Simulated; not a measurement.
# Which metal contacts blue phosphorene? The Schottky-Mott estimate

If a metal and one layer of blue phosphorene lined up by their vacuum levels alone, the barrier for electrons would be the work function less the affinity, and that for holes the ionisation energy less the work function. What does that give for common contact metals?

Set-up. Plane waves with PAW datasets (the program's set soft_2), PBE. Layers: cell and atoms relaxed with a dispersion term, band edges read against the vacuum level. Here the gap is 1.98 eV, the ionisation energy 6.19 eV and the affinity 4.21 eV. Metals: relaxed slabs of 7 layers at the tabulated experimental lattice constant, Fermi-Dirac smearing of 0.1 eV, Ni with spin. Labels allow 0.1 eV either way.

Results:

```tsv
metal	work function (eV)	barrier for electrons (eV)	barrier for holes (eV)	by the rule
Sc(0001)	3.59	−0.62	2.60	no barrier for electrons
Al(111)	4.03	−0.18	2.16	no barrier for electrons
Hf(0001)	4.33	0.12	1.86	favours electrons
Ti(0001)	4.37	0.16	1.82	favours electrons
Ag(111)	4.49	0.28	1.70	favours electrons
Mo(110)	4.56	0.35	1.63	favours electrons
Cu(111)	4.82	0.61	1.37	favours electrons
W(110)	4.84	0.63	1.35	favours electrons
Ru(0001)	5.01	0.80	1.18	favours electrons
Ni(111)	5.06	0.85	1.13	favours electrons
Pd(111)	5.24	1.03	0.95	mid-gap
Au(111)	5.27	1.06	0.92	mid-gap
Pt(111)	5.71	1.50	0.48	favours holes
```

**Reading.** By the rule the Fermi level lies over the conduction edge for 2, inside the gap for 11 and under the valence edge for 0 of the 13 metals. The middle of the gap lies 5.20 eV under the vacuum level: metals with a smaller work function favour electrons, those with a larger one holes. Worked for Cu(111): 4.82 − 4.21 = 0.61 eV and 6.19 − 4.82 = 1.37 eV, which add up to the gap, 1.98 eV.

**Limits.** This is the limit without any interaction. A real contact lowers the metal's work function by compressing its electron tail, moves charge and can pin the Fermi level, so barriers at bonded contacts depend far less on the metal; van der Waals contacts come nearer to the rule. The layer is built from a prototype, and its stability was not tested. PBE gaps usually lie under quasiparticle gaps, which makes the two barriers together too small, and a missing barrier can be an artefact of that. Spin-orbit coupling is left out. The table is a selection: not every member that was run is listed.

Wall times in the study that this comes from, which may hold more runs than are used here, on shared hosts:

| run | level | formula | atoms | k-mesh | cutoff | hardware | runs | wall time |
| --- | --- | --- | --- | --- | --- | --- | --- | --- |
| cell relaxation | PBE-D4 | P | 2 | 12×12×1 | 420 eV | 2 threads of AMD EPYC 7R43 (Zen 3) | 1 | 17 s |
| SCF, bands and DOS | PBE-D4 | P | 2 | 18×18×1 | 420 eV | 2 threads of AMD EPYC 7R43 (Zen 3) | 2 | 26 to 46 s each |
| SCF and bands | PBE-D4 | P | 2 | 18×18×1 | 420 eV | 2 threads of AMD EPYC 7R43 (Zen 3) | 4 | 9.7 to 13 s each |
| SCF | PBE | Sc | 7 | 14×14×1 | 420 eV to 1350 eV | 2 threads of Intel Xeon 6975P-C (Granite Rapids) | 3 | 40 s to 3.2 min each |
| SCF | LDA | Sc | 7 | 14×14×1 | 420 eV to 1061.2 eV | 2 threads of Intel Xeon 6975P-C (Granite Rapids) | 2 | 42 s to 3.1 min each |
| SCF | PBEsol | Sc | 7 | 14×14×1 | 420 eV | 2 threads of Intel Xeon 6975P-C (Granite Rapids) | 1 | 42 s |
| SCF | RPBE | Sc | 7 | 14×14×1 | 420 eV | 2 threads of Intel Xeon 6975P-C (Granite Rapids) | 1 | 43 s |
| SCF | r2SCAN | Sc | 7 | 14×14×1 | 500 eV | 2 threads of Intel Xeon 6975P-C (Granite Rapids) | 1 | 67 s |
| relaxation of atoms | PBE | Sc | 7 | 14×14×1 | 420 eV | 2 threads of Intel Xeon 6975P-C (Granite Rapids) | 1 | 50 s |
| SCF | PBE | Al | 7 | 16×16×1 | 420 eV to 570 eV | 2 threads of Arm Neoverse V2 | 3 | 8.6 to 12 s each |
| SCF | LDA | Al | 7 | 16×16×1 | 420 eV to 598.7 eV | 2 threads of Arm Neoverse V2 | 2 | 8.1 to 12 s each |
| SCF | PBEsol | Al | 7 | 16×16×1 | 420 eV | 2 threads of Arm Neoverse V2 | 1 | 7.6 s |
| SCF | RPBE | Al | 7 | 16×16×1 | 420 eV | 2 threads of Arm Neoverse V2 | 1 | 7.6 s |
| SCF | r2SCAN | Al | 7 | 16×16×1 | 500 eV | 2 threads of Arm Neoverse V2 | 1 | 16 s |
| relaxation of atoms | PBE | Al | 7 | 16×16×1 | 420 eV | 2 threads of Arm Neoverse V2 | 1 | 13 s |
| SCF | PBE | Hf | 7 | 15×15×1 | 420 eV to 1230 eV | 4 threads of Intel Xeon 6975P-C (Granite Rapids) | 3 | 51 s to 2.9 min each |
| SCF | LDA | Hf | 7 | 15×15×1 | 420 eV to 789.1 eV | 4 threads of Intel Xeon 6975P-C (Granite Rapids) | 2 | 45 to 48 s each |
| SCF | PBEsol | Hf | 7 | 15×15×1 | 420 eV | 4 threads of Intel Xeon 6975P-C (Granite Rapids) | 1 | 49 s |
| SCF | RPBE | Hf | 7 | 15×15×1 | 420 eV | 4 threads of Intel Xeon 6975P-C (Granite Rapids) | 1 | 49 s |
| SCF | r2SCAN | Hf | 7 | 15×15×1 | 500 eV | 4 threads of Intel Xeon 6975P-C (Granite Rapids) | 1 | 85 s |
| relaxation of atoms | PBE | Hf | 7 | 15×15×1 | 420 eV | 4 threads of Intel Xeon 6975P-C (Granite Rapids) | 1 | 2.8 min |
| SCF | PBE, spin-orbit | Hf | 7 | 15×15×1 | 420 eV | 4 threads of Intel Xeon 6975P-C (Granite Rapids) | 1 | 5.3 min |
| SCF | PBE | Ti | 7 | 16×16×1 | 420 eV to 1230 eV | 2 threads of Arm Neoverse N1 | 3 | 63 s to 7.6 min each |
| SCF | LDA | Ti | 7 | 16×16×1 | 420 eV to 1142.9 eV | 2 threads of Arm Neoverse N1 | 2 | 63 s to 6.5 min each |
| SCF | PBEsol | Ti | 7 | 16×16×1 | 420 eV | 2 threads of Arm Neoverse N1 | 1 | 62 s |
| SCF | RPBE | Ti | 7 | 16×16×1 | 420 eV | 2 threads of Arm Neoverse N1 | 1 | 60 s |
| SCF | r2SCAN | Ti | 7 | 16×16×1 | 500 eV | 2 threads of Arm Neoverse N1 | 1 | 2.1 min |
| relaxation of atoms | PBE | Ti | 7 | 16×16×1 | 420 eV | 2 threads of Arm Neoverse N1 | 1 | 3.1 min |
| SCF | PBE | various | 7 | 16×16×1 to 18×18×1 | 420 eV to 1800 eV | 4 threads of Arm Neoverse N1 | 24 | 37 s to 23 min each |
| SCF | LDA | various | 7 | 16×16×1 to 18×18×1 | 420 eV to 1251.7 eV | 4 threads of Arm Neoverse N1 | 16 | 36 s to 5.9 min each |
| SCF | PBEsol | various | 7 | 16×16×1 to 18×18×1 | 420 eV | 4 threads of Arm Neoverse N1 | 8 | 37 s to 1.7 min each |
| SCF | RPBE | various | 7 | 16×16×1 to 18×18×1 | 420 eV | 4 threads of Arm Neoverse N1 | 8 | 36 s to 1.7 min each |
| SCF | r2SCAN | various | 7 | 16×16×1 to 18×18×1 | 500 eV | 4 threads of Arm Neoverse N1 | 8 | 73 s to 3.1 min each |
| relaxation of atoms | PBE | various | 7 | 16×16×1 to 18×18×1 | 420 eV | 4 threads of Arm Neoverse N1 | 8 | 82 s to 4.4 min each |
| SCF | PBE, spin-orbit | various | 7 | 16×16×1 to 17×17×1 | 420 eV | 4 threads of Arm Neoverse N1 | 7 | 4.8 to 13 min each |
| SCF | PBE, spin-polarised | Ni | 7 | 19×19×1 | 420 eV to 1400 eV | 4 threads of Arm Neoverse N1 | 2 | 2.9 to 15 min each |
| SCF | LDA, spin-polarised | Ni | 7 | 19×19×1 | 420 eV to 1333.4 eV | 4 threads of Arm Neoverse N1 | 2 | 3.7 to 14 min each |
| SCF | PBEsol, spin-polarised | Ni | 7 | 19×19×1 | 420 eV | 4 threads of Arm Neoverse N1 | 1 | 2.9 min |
| SCF | RPBE, spin-polarised | Ni | 7 | 19×19×1 | 420 eV | 4 threads of Arm Neoverse N1 | 1 | 2.8 min |
| SCF | r2SCAN, spin-polarised | Ni | 7 | 19×19×1 | 500 eV | 4 threads of Arm Neoverse N1 | 1 | 34 min |
| relaxation of atoms | PBE, spin-polarised | Ni | 7 | 19×19×1 | 420 eV | 4 threads of Arm Neoverse N1 | 1 | 4.9 min |

[Logs are printed without paths, hosts, clocks, repeated set-up lines and the standing remarks that a program may print on its own settings, such as how far it seeks lower states.]
